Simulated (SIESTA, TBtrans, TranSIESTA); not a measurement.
**5 atomic layers of ZnSe(001), Se-terminated, between Al(100) leads: electron transport**

Which level of theory is enough for the transmission of 5 atomic layers of ZnSe(001), Se-terminated, between Al(100) leads? The current runs along the third cell vector; the first and last atoms are layers of the leads.

Calculated with SIESTA 5.4.2, TranSIESTA 5.4.2 and TBtrans 5.4.2; PBE, numerical atomic orbitals (DZP), PseudoDojo norm-conserving files converted to PSML; other levels are named step by step, in the first sound run; inputs show where later runs differ.

Most raw output is cut from this account.

## 1. Set-up

The cell holds 31 atoms: 26 Al, 3 Se and 2 Zn. Cell: a = 4.040 Å, b = 4.040 Å, c = 32.916 Å, α = 90.0°, β = 90.0°, γ = 90.0°. Regions: left electrode layer, 8 atoms (8 Al); scattering region, 15 atoms (10 Al, 3 Se and 2 Zn); right electrode layer, 8 atoms (8 Al). The structure's axis is c.

Coordinates:

```xyz
31
Lattice="4.0400 0.0000 0.0000 0.0000 4.0400 0.0000 0.0000 0.0000 32.9158" Properties=species:S:1:pos:R:3 pbc="T T T"
Al    0.0000    0.0000    1.0100
Al    2.0200    2.0200    1.0100
Al    2.0200    0.0000    3.0300
Al    0.0000    2.0200    3.0300
Al    0.0000    0.0000    5.0500
Al    2.0200    2.0200    5.0500
Al    2.0200    0.0000    7.0700
Al    0.0000    2.0200    7.0700
Al    0.0000    0.0000    9.0900
Al    2.0200    2.0200    9.0900
Al    2.0200    0.0000   11.1100
Al    0.0000    2.0200   11.1100
Se    0.0000    0.0000   12.5659
Zn    2.0200    0.0000   14.0069
Se    2.0200    2.0200   15.4479
Zn    0.0000    2.0200   16.8889
Se    0.0000    0.0000   18.3298
Al    2.0200    0.0000   19.7858
Al    0.0000    2.0200   19.7858
Al    0.0000    0.0000   21.8058
Al    2.0200    2.0200   21.8058
Al    2.0200    0.0000   23.8258
Al    0.0000    2.0200   23.8258
Al    0.0000    0.0000   25.8458
Al    2.0200    2.0200   25.8458
Al    2.0200    0.0000   27.8658
Al    0.0000    2.0200   27.8658
Al    0.0000    0.0000   29.8858
Al    2.0200    2.0200   29.8858
Al    2.0200    0.0000   31.9058
Al    0.0000    2.0200   31.9058
```

## 2. One principal layer of the lead

First the electrode alone: a periodic run of one principal layer, saved for the self-energies. Its Fermi level is the reference for all that follows.

Contents of ELEC.fdf:

```
SystemLabel ELEC
NumberOfAtoms 8
NumberOfSpecies 3
%block ChemicalSpeciesLabel
  1 13 Al
  2 34 Se
  3 30 Zn
%endblock ChemicalSpeciesLabel
LatticeConstant 1.0 Ang
%block LatticeVectors
  4.040000 0.000000 0.000000
  0.000000 4.040000 0.000000
  0.000000 0.000000 8.080000
%endblock LatticeVectors
AtomicCoordinatesFormat Ang
%block AtomicCoordinatesAndAtomicSpecies
  0.000000 0.000000 1.010000 1
  2.020000 2.020000 1.010000 1
  2.020000 0.000000 3.030000 1
  0.000000 2.020000 3.030000 1
  0.000000 0.000000 5.050000 1
  2.020000 2.020000 5.050000 1
  2.020000 0.000000 7.070000 1
  0.000000 2.020000 7.070000 1
%endblock AtomicCoordinatesAndAtomicSpecies
XC.Functional GGA
XC.Authors PBE
PAO.BasisSize DZP
PAO.EnergyShift 0.01 Ry
PAO.SplitNorm 0.15
Mesh.Cutoff 300 Ry
ElectronicTemperature 300 K
Spin non-polarized
MaxSCFIterations 200
SCF.MustConverge true
SCF.DM.Tolerance 0.0001
SCF.H.Tolerance 0.001 eV
SCF.Mixer.Method Pulay
SCF.Mixer.Weight 0.05
SCF.Mixer.History 10
WriteMullikenPop 1
%block kgrid.MonkhorstPack
  6 0 0 0.0
  0 6 0 0.0
  0 0 12 0.0
%endblock kgrid.MonkhorstPack
Diag.ParallelOverK true
TS.HS.Save true
TS.DE.Save true
```

On the command line:

```console
> OMP_NUM_THREADS=1 mpirun -n 4 siesta ELEC.fdf > dzp.lead.out
```

It took 21 s on 4 MPI ranks of Arm Neoverse V1, shared host; peak memory 1 GiB.

This step gave:

```yaml
free_energy: -503.9436 eV
fermi_energy: -4.674 eV
orbitals: 104
largest_coupling_past_the_next_principal_layer: 0 eV
```

SIESTA lists orbital radii in bohr. The longest on the lead's atoms, 7.97 bohr, is 4.22 Å, so two such orbitals overlap up to 8.43 Å; the nearest atoms of layers two apart are 10.30 Å apart. The projectors of the pseudopotentials let the Hamiltonian reach a little farther than the overlap.

The open system couples each principal layer to its neighbours alone. The stored Hamiltonian has no element past the next layer.

## 3. The junction at zero bias, case PBE, DZP

This step: PBE, numerical atomic orbitals (DZP), PseudoDojo norm-conserving files converted to PSML; open system by non-equilibrium Green functions (TranSIESTA 5.4.2).

The scattering region is made self-consistent with the leads attached; the density comes from a contour in the complex plane, and the charge is free to flow in or out.

Contents of DEV.fdf:

```
SystemLabel DEV
NumberOfAtoms 31
NumberOfSpecies 3
%block ChemicalSpeciesLabel
  1 13 Al
  2 34 Se
  3 30 Zn
%endblock ChemicalSpeciesLabel
LatticeConstant 1.0 Ang
%block LatticeVectors
  4.040000 0.000000 0.000000
  0.000000 4.040000 0.000000
  0.000000 0.000000 32.915757
%endblock LatticeVectors
AtomicCoordinatesFormat Ang
%block AtomicCoordinatesAndAtomicSpecies
  0.000000 0.000000 1.010000 1
  2.020000 2.020000 1.010000 1
  2.020000 0.000000 3.030000 1
  0.000000 2.020000 3.030000 1
  0.000000 0.000000 5.050000 1
  2.020000 2.020000 5.050000 1
  2.020000 0.000000 7.070000 1
  0.000000 2.020000 7.070000 1
  0.000000 0.000000 9.090000 1
  2.020000 2.020000 9.090000 1
  2.020000 0.000000 11.110000 1
  0.000000 2.020000 11.110000 1
  0.000000 0.000000 12.565919 2
  2.020000 0.000000 14.006899 3
  2.020000 2.020000 15.447879 2
  0.000000 2.020000 16.888859 3
  0.000000 0.000000 18.329838 2
  2.020000 0.000000 19.785757 1
  0.000000 2.020000 19.785757 1
  0.000000 0.000000 21.805757 1
  2.020000 2.020000 21.805757 1
  2.020000 0.000000 23.825757 1
  0.000000 2.020000 23.825757 1
  0.000000 0.000000 25.845757 1
  2.020000 2.020000 25.845757 1
  2.020000 0.000000 27.865757 1
  0.000000 2.020000 27.865757 1
  0.000000 0.000000 29.885757 1
  2.020000 2.020000 29.885757 1
  2.020000 0.000000 31.905757 1
  0.000000 2.020000 31.905757 1
%endblock AtomicCoordinatesAndAtomicSpecies
XC.Functional GGA
XC.Authors PBE
PAO.BasisSize DZP
PAO.EnergyShift 0.01 Ry
PAO.SplitNorm 0.15
Mesh.Cutoff 300 Ry
ElectronicTemperature 300 K
Spin non-polarized
MaxSCFIterations 200
SCF.MustConverge true
SCF.DM.Tolerance 0.002
SCF.H.Tolerance 0.03 eV
TS.SCF.DM.Tolerance 0.0001
TS.SCF.H.Tolerance 2.205e-04 Ry
SCF.Mixer.Method Pulay
SCF.Mixer.Weight 0.05
SCF.Mixer.History 10
WriteMullikenPop 1
%block kgrid.MonkhorstPack
  6 0 0 0.0
  0 6 0 0.0
  0 0 2 0.0
%endblock kgrid.MonkhorstPack
%block TS.Elecs
  Left
  Right
%endblock TS.Elecs
%block TS.Elec.Left
  HS ELEC.TSHS
  DM-init bulk
  chemical-potential Left
  semi-inf-direction -A3
  electrode-position 1
  bulk true
  Eta 0.0001 eV
  Out-of-core true
  tbt.Out-of-core false
%endblock TS.Elec.Left
%block TS.Elec.Right
  HS ELEC.TSHS
  DM-init bulk
  chemical-potential Right
  semi-inf-direction +A3
  electrode-position end -1
  bulk true
  Eta 0.0001 eV
  Out-of-core true
  tbt.Out-of-core false
%endblock TS.Elec.Right
%block TS.ChemPots
  Left
  Right
%endblock TS.ChemPots
%block TS.ChemPot.Left
  mu V/2
  contour.eq
    begin
      C-Left
      T-Left
    end
%endblock TS.ChemPot.Left
%block TS.Contour.C-Left
  part circle
  from -150.0 eV + V/2 to -10 kT + V/2
  points 40
  method g-legendre
%endblock TS.Contour.C-Left
%block TS.Contour.T-Left
  part tail
  from prev to inf
  points 10
  method g-fermi
%endblock TS.Contour.T-Left
%block TS.ChemPot.Right
  mu -V/2
  contour.eq
    begin
      C-Right
      T-Right
    end
%endblock TS.ChemPot.Right
%block TS.Contour.C-Right
  part circle
  from -150.0 eV - V/2 to -10 kT - V/2
  points 40
  method g-legendre
%endblock TS.Contour.C-Right
%block TS.Contour.T-Right
  part tail
  from prev to inf
  points 10
  method g-fermi
%endblock TS.Contour.T-Right
TS.Elecs.Neglect.Principal true
TS.Contours.Eq.Pole 2.5 eV
%block TS.Contours.nEq
  neq
%endblock TS.Contours.nEq
%block TS.Contour.nEq.neq
  part line
  from -|V|/2 - 5 kT to |V|/2 + 5 kT
  delta 0.02 eV
  method mid-rule
%endblock TS.Contour.nEq.neq
Diag.ParallelOverK true
SaveElectrostaticPotential true
DM.UseSaveDM true
SolutionMethod transiesta
TS.Voltage 0 eV
TS.SCF.dQ.Converge false
TS.Contours.nEq.Eta 0.005 eV
```

On the command line:

```console
> OMP_NUM_THREADS=1 mpirun -n 4 siesta DEV.fdf > dzp.scf0.out
```

Elapsed: 9.8 min, on 4 MPI ranks; peak memory 1.9 GiB.

Numbers from this step:

| Property | Result |
| --- | --- |
| orbitals | 430 |
| excess charge of the open region | 0.00276 e |

The open region is not held to a fixed charge; it ends 0.0028 electron over neutrality, which is small. The largest force on an atom between the electrode layers and over 3 Å from them is 3.0 eV/Å, so this geometry lies far from its minimum at this level.

## 4. T(E) at 0 V, case PBE, DZP

This step: PBE, numerical atomic orbitals (DZP), PseudoDojo norm-conserving files converted to PSML; open system by non-equilibrium Green functions (TBtrans 5.4.2).

With the Hamiltonian fixed, the transmission follows on an energy grid along the real axis; no further self-consistency is needed.

Contents of TBT.fdf:

```
TS.Voltage 0 eV
%block TBT.k
  12 0 0 0.0
  0 12 0 0.0
  0 0 1 0.0
%endblock TBT.k
%block TBT.Contour.line
  from -1.02 eV to 1.02 eV
  delta 0.04 eV
  method mid-rule
%endblock TBT.Contour.line
TBT.T.Bulk true
TBT.DOS.Gf true
TBT.T.Eig 0
TBT.Elecs.Eta 0.0001 eV
%include DEV.fdf
```

On the command line:

```console
> OMP_NUM_THREADS=1 mpirun -n 4 tbtrans TBT.fdf > dzp.tbt0.out
```

Elapsed: 2.3 min, on 4 MPI ranks; peak memory 0.25 GiB.

Numbers from this step:

* transmission at the Fermi level: 0.1903
* open channels of the lead: 3.173
* conductance: 0.2059 G₀
* conductance per area: 9.77e13 S/m²

One spin. Table of transmission by energy, zero at the Fermi level:

```csv
energy (eV),transmission
-1.000,0.104
-0.920,0.105
-0.800,0.102
-0.720,0.103
-0.600,0.107
-0.520,0.111
-0.440,0.117
-0.320,0.151
-0.240,0.172
-0.160,0.187
-0.040,0.225
0.000,0.190
0.040,0.200
0.080,0.256
0.160,0.221
0.240,0.270
0.320,0.293
0.440,0.349
0.520,0.373
0.600,0.357
0.720,0.401
0.800,0.435
0.920,0.482
1.000,0.520
```

At the mean Fermi level; k in fractions of b1, b2. Transmission by k, the first 40 of 74 rows:

```csv
k1,k2,weight,t
-0.4167,0,0.01389,0.002615
-0.3333,0,0.01389,0.08484
-0.25,0,0.01389,0.1284
-0.1667,0,0.01389,0.3175
-0.08333,0,0.01389,0.2122
0,0,0.006944,0.4123
0.5,0,0.006944,2.09e-4
-0.4167,0.08333,0.01389,0.1752
-0.3333,0.08333,0.01389,0.07067
-0.25,0.08333,0.01389,0.01529
-0.1667,0.08333,0.01389,0.1606
-0.08333,0.08333,0.01389,0.2311
0,0.08333,0.01389,0.21
0.08333,0.08333,0.01389,0.2311
0.1667,0.08333,0.01389,0.1606
0.25,0.08333,0.01389,0.01529
0.3333,0.08333,0.01389,0.07067
0.4167,0.08333,0.01389,0.1752
0.5,0.08333,0.01389,0.003163
-0.4167,0.1667,0.01389,0.2323
-0.3333,0.1667,0.01389,0.4996
-0.25,0.1667,0.01389,0.3329
-0.1667,0.1667,0.01389,0.5692
-0.08333,0.1667,0.01389,0.1726
0,0.1667,0.01389,0.3165
0.08333,0.1667,0.01389,0.1726
0.1667,0.1667,0.01389,0.5692
0.25,0.1667,0.01389,0.3329
0.3333,0.1667,0.01389,0.4996
0.4167,0.1667,0.01389,0.2323
0.5,0.1667,0.01389,0.01993
-0.4167,0.25,0.01389,0.1307
-0.3333,0.25,0.01389,0.2878
-0.25,0.25,0.01389,0.2431
-0.1667,0.25,0.01389,0.3289
-0.08333,0.25,0.01389,0.01485
0,0.25,0.01389,0.1283
0.08333,0.25,0.01389,0.01485
0.1667,0.25,0.01389,0.3289
0.25,0.25,0.01389,0.2431
```

Mulliken DOS an atom, one spin over height of the atomic layer and energy from the Fermi level.

Ten even steps from '0' (0.044 states/eV) to '9' (0.277 states/eV), each cell a mean:
```
6955355876
6954245876
6943234876
5843134875
5843124865
6943134875
6942124976
5942124876
5942124876
6943134988
6842125977
5831013865
4731013755
4731013754
5731013764
4720002754
4620002655
5720002665
5720002664
4620002654
4620002654
4620002664
```
Columns: height of the atomic layer (Å) from 9.09 to 23.8 (not evenly spaced); rows upwards: energy from the Fermi level (eV) from -1 to 1.

One spin. Open channels of the lead against energy, zero at the Fermi level:

energy (eV), open channels of the lead and a bar from the least value:
```
   -1.000       3.09 ####
   -0.920       3.14 ######
   -0.800       3.09 ####
   -0.720       3.03 #
   -0.600       3.06 ###
   -0.520       3.01 
   -0.440       3.01 
   -0.320       3.14 ######
   -0.240       3.20 #########
   -0.160       3.26 ###########
   -0.040       3.31 ##############
    0.000       3.17 ########
    0.040       3.23 ##########
    0.160       3.13 ######
    0.240       3.13 ######
    0.320       3.35 ################
    0.440       3.30 #############
    0.520       3.55 #########################
    0.600       3.66 ##############################
    0.720       3.66 ##############################
    0.800       3.60 ###########################
    0.920       3.58 ##########################
    1.000       3.66 ##############################
```

One spin; device region. The density of states, device by energy, zero at the Fermi level; read off at these points:

```csv
energy (eV),"density of states, device (states/eV)"
-1.000,2.13
-0.920,2.11
-0.800,2.12
-0.720,2.19
-0.600,2.26
-0.520,2.25
-0.440,2.23
-0.320,2.34
-0.240,2.26
-0.160,2.44
-0.040,2.72
0.000,2.45
0.040,3.04
0.120,3.16
0.160,2.92
0.240,2.90
0.320,2.79
0.440,3.02
0.520,2.81
0.600,2.72
0.720,2.76
0.760,2.92
0.800,2.82
0.920,2.99
0.960,3.11
1.000,3.06
```

The conductance is 0.206 G0. By hand: With G0 = 2e²/h = 77.48 µS, G = 0.206 × 77.48 µS = 15.9 µS, a resistance of 62.7 kΩ a cell. Per area that is a resistance of 0.0102 Ω µm², or 9.58 fΩ m² once the contact resistance of the lead's 3.234 channels (thermal mean) is taken off.

## 5. The junction at zero bias, case basis SZ

This step: PBE, numerical atomic orbitals (SZ), PseudoDojo norm-conserving files converted to PSML; open system by non-equilibrium Green functions (TranSIESTA 5.4.2).

Changed here: basis SZ. A smaller basis is cheaper as a rule and a larger one more complete; the conductance shows what that is worth. The electrode was run again at this level first.

Changes to DEV.fdf since step 3:

```diff
@@ -50,3 +50,3 @@
 XC.Authors PBE
-PAO.BasisSize DZP
+PAO.BasisSize SZ
 PAO.EnergyShift 0.01 Ry
```

On the command line:

```console
> OMP_NUM_THREADS=1 mpirun -n 4 siesta DEV.fdf > sz.scf0.out
```

It took 50 s on 4 MPI ranks; peak memory 1 GiB.

The open region is not held to a fixed charge; it ends 0.0086 electron over neutrality, which is small. The largest force on an atom between the electrode layers and over 3 Å from them is 5.4 eV/Å, so this geometry lies far from its minimum at this level.

## 6. T(E) at 0 V, case basis SZ

This step: PBE, numerical atomic orbitals (SZ), PseudoDojo norm-conserving files converted to PSML; open system by non-equilibrium Green functions (TBtrans 5.4.2).

TBT.fdf is that of step 4.

On the command line:

```console
> OMP_NUM_THREADS=1 mpirun -n 4 tbtrans TBT.fdf > sz.tbt0.out
```

Elapsed: 7.1 s, on 4 MPI ranks; peak memory 0.18 GiB.

One spin. Transmission against energy, zero at the Fermi level:

```csv
energy (eV),transmission
-1.000,0.0352
-0.920,0.0350
-0.800,0.0340
-0.720,0.0329
-0.600,0.0320
-0.520,0.0391
-0.480,0.0409
-0.440,0.0343
-0.320,0.0366
-0.240,0.0479
-0.200,0.0612
-0.160,0.0502
-0.040,0.0507
0.000,0.0507
0.040,0.0513
0.160,0.0610
0.200,0.0657
0.240,0.0652
0.320,0.0562
0.400,0.0832
0.440,0.0548
0.520,0.0579
0.560,0.0838
0.600,0.0626
0.720,0.0623
0.800,0.0594
0.920,0.0593
1.000,0.0619
```

The conductance is 0.0512 G0, 0.25 times that of the case PBE, DZP. Per area that is a resistance of 0.0411 Ω µm².

## 7. The junction at zero bias, case basis DZ

This step: PBE, numerical atomic orbitals (DZ), PseudoDojo norm-conserving files converted to PSML; open system by non-equilibrium Green functions (TranSIESTA 5.4.2).

Changed here: basis DZ. A smaller basis is cheaper as a rule and a larger one more complete; the conductance shows what that is worth. The electrode was run again at this level first.

Changes to DEV.fdf since step 5:

```diff
@@ -50,3 +50,3 @@
 XC.Authors PBE
-PAO.BasisSize SZ
+PAO.BasisSize DZ
 PAO.EnergyShift 0.01 Ry
```

On the command line:

```console
> OMP_NUM_THREADS=1 mpirun -n 4 siesta DEV.fdf > dz.scf0.out
```

The job ended after 3.1 min (4 MPI ranks; peak memory 1.2 GiB).

The open region is not held to a fixed charge; it ends 0.0060 electron over neutrality, which is small. The largest force on an atom between the electrode layers and over 3 Å from them is 3.7 eV/Å, so this geometry lies far from its minimum at this level.

## 8. Transmission at zero bias, case basis DZ

This step: PBE, numerical atomic orbitals (DZ), PseudoDojo norm-conserving files converted to PSML; open system by non-equilibrium Green functions (TBtrans 5.4.2).

TBT.fdf is that of step 6.

On the command line:

```console
> OMP_NUM_THREADS=1 mpirun -n 4 tbtrans TBT.fdf > dz.tbt0.out
```

It took 36 s on 4 MPI ranks; peak memory 0.19 GiB.

One spin. Transmission against energy, zero at the Fermi level:

```csv
energy (eV),transmission
-1.000,0.119
-0.920,0.125
-0.880,0.118
-0.800,0.114
-0.720,0.116
-0.640,0.127
-0.600,0.120
-0.520,0.118
-0.440,0.121
-0.360,0.128
-0.320,0.151
-0.240,0.172
-0.160,0.198
-0.120,0.223
-0.040,0.220
0.000,0.212
0.040,0.200
0.120,0.179
0.160,0.211
0.240,0.245
0.320,0.234
0.360,0.236
0.440,0.260
0.520,0.315
0.560,0.344
0.600,0.282
0.640,0.289
0.720,0.319
0.800,0.331
0.880,0.352
0.920,0.357
1.000,0.389
```

The conductance is 0.209 G0, 1.3 % over that of the case PBE, DZP. Per area that is a resistance of 0.0101 Ω µm², or 9.45 fΩ m² once the contact resistance of the lead's 3.257 channels (thermal mean) is taken off.

## 9. Self-consistent junction, 0 V, case energy shift 0.02 Ry

This step: PBE, numerical atomic orbitals (DZP), PseudoDojo norm-conserving files converted to PSML; open system by non-equilibrium Green functions (TranSIESTA 5.4.2).

Changed here: energy shift 0.02 Ry. The energy shift sets how far the orbitals reach: a smaller one gives longer tails, which matter for tunnelling. The electrode was run again at this level first.

Changes to DEV.fdf since step 7:

```diff
@@ -50,4 +50,4 @@
 XC.Authors PBE
-PAO.BasisSize DZ
-PAO.EnergyShift 0.01 Ry
+PAO.BasisSize DZP
+PAO.EnergyShift 0.02 Ry
 PAO.SplitNorm 0.15
```

On the command line:

```console
> OMP_NUM_THREADS=1 mpirun -n 4 siesta DEV.fdf > short.scf0.out
```

Run time: 5.5 min. Hardware: 4 MPI ranks; peak memory 1.5 GiB.

The open region is not held to a fixed charge; it ends 0.0046 electron over neutrality, which is small. The largest force on an atom between the electrode layers and over 3 Å from them is 3.4 eV/Å, so this geometry lies far from its minimum at this level.

## 10. Transmission at zero bias, case energy shift 0.02 Ry

This step: PBE, numerical atomic orbitals (DZP), PseudoDojo norm-conserving files converted to PSML; open system by non-equilibrium Green functions (TBtrans 5.4.2).

TBT.fdf is that of step 8.

On the command line:

```console
> OMP_NUM_THREADS=1 mpirun -n 4 tbtrans TBT.fdf > short.tbt0.out
```

Run time: 2.2 min. Hardware: 4 MPI ranks; peak memory 0.21 GiB.

One spin. Transmission against energy, zero at the Fermi level:

```csv
energy (eV),transmission
-1.000,0.101
-0.920,0.100
-0.880,0.0972
-0.800,0.0984
-0.720,0.100
-0.640,0.110
-0.600,0.105
-0.520,0.110
-0.440,0.115
-0.360,0.122
-0.320,0.146
-0.240,0.169
-0.160,0.185
-0.120,0.189
-0.040,0.223
0.000,0.192
0.040,0.201
0.120,0.242
0.160,0.224
0.240,0.239
0.320,0.297
0.360,0.278
0.440,0.336
0.520,0.345
0.600,0.345
0.640,0.353
0.720,0.373
0.800,0.391
0.880,0.415
0.920,0.441
1.000,0.505
```

The conductance is 0.206 G0, within 0.5 % of that of the case PBE, DZP. Per area that is a resistance of 0.0102 Ω µm², or 9.55 fΩ m² once the contact resistance of the lead's 3.233 channels (thermal mean) is taken off.

## 11. Self-consistent junction, 0 V, case basis TZP

This step: PBE, numerical atomic orbitals (TZP), PseudoDojo norm-conserving files converted to PSML; open system by non-equilibrium Green functions (TranSIESTA 5.4.2).

Changed here: basis TZP. A smaller basis is cheaper as a rule and a larger one more complete; the conductance shows what that is worth. The electrode was run again at this level first.

Changes to DEV.fdf since step 9:

```diff
@@ -50,4 +50,4 @@
 XC.Authors PBE
-PAO.BasisSize DZP
-PAO.EnergyShift 0.02 Ry
+PAO.BasisSize TZP
+PAO.EnergyShift 0.01 Ry
 PAO.SplitNorm 0.15
```

On the command line:

```console
> OMP_NUM_THREADS=1 mpirun -n 4 siesta DEV.fdf > tzp.scf0.out
```

Run time: 20 min. Hardware: 4 MPI ranks; peak memory 2.3 GiB.

The open region is not held to a fixed charge; it ends 0.0032 electron over neutrality, which is small. The largest force on an atom between the electrode layers and over 3 Å from them is 2.9 eV/Å, so this geometry lies well off its minimum at this level.

[end of part 1 of 2]

[Logs are printed without paths, hosts, clocks, repeated set-up lines and the standing remarks that a program may print on its own settings, such as how far it seeks lower states.]

[Hosts, paths, dates, database ids (printed as entryN), source tags and the programs' standing remarks are cut or masked in the printed files.]
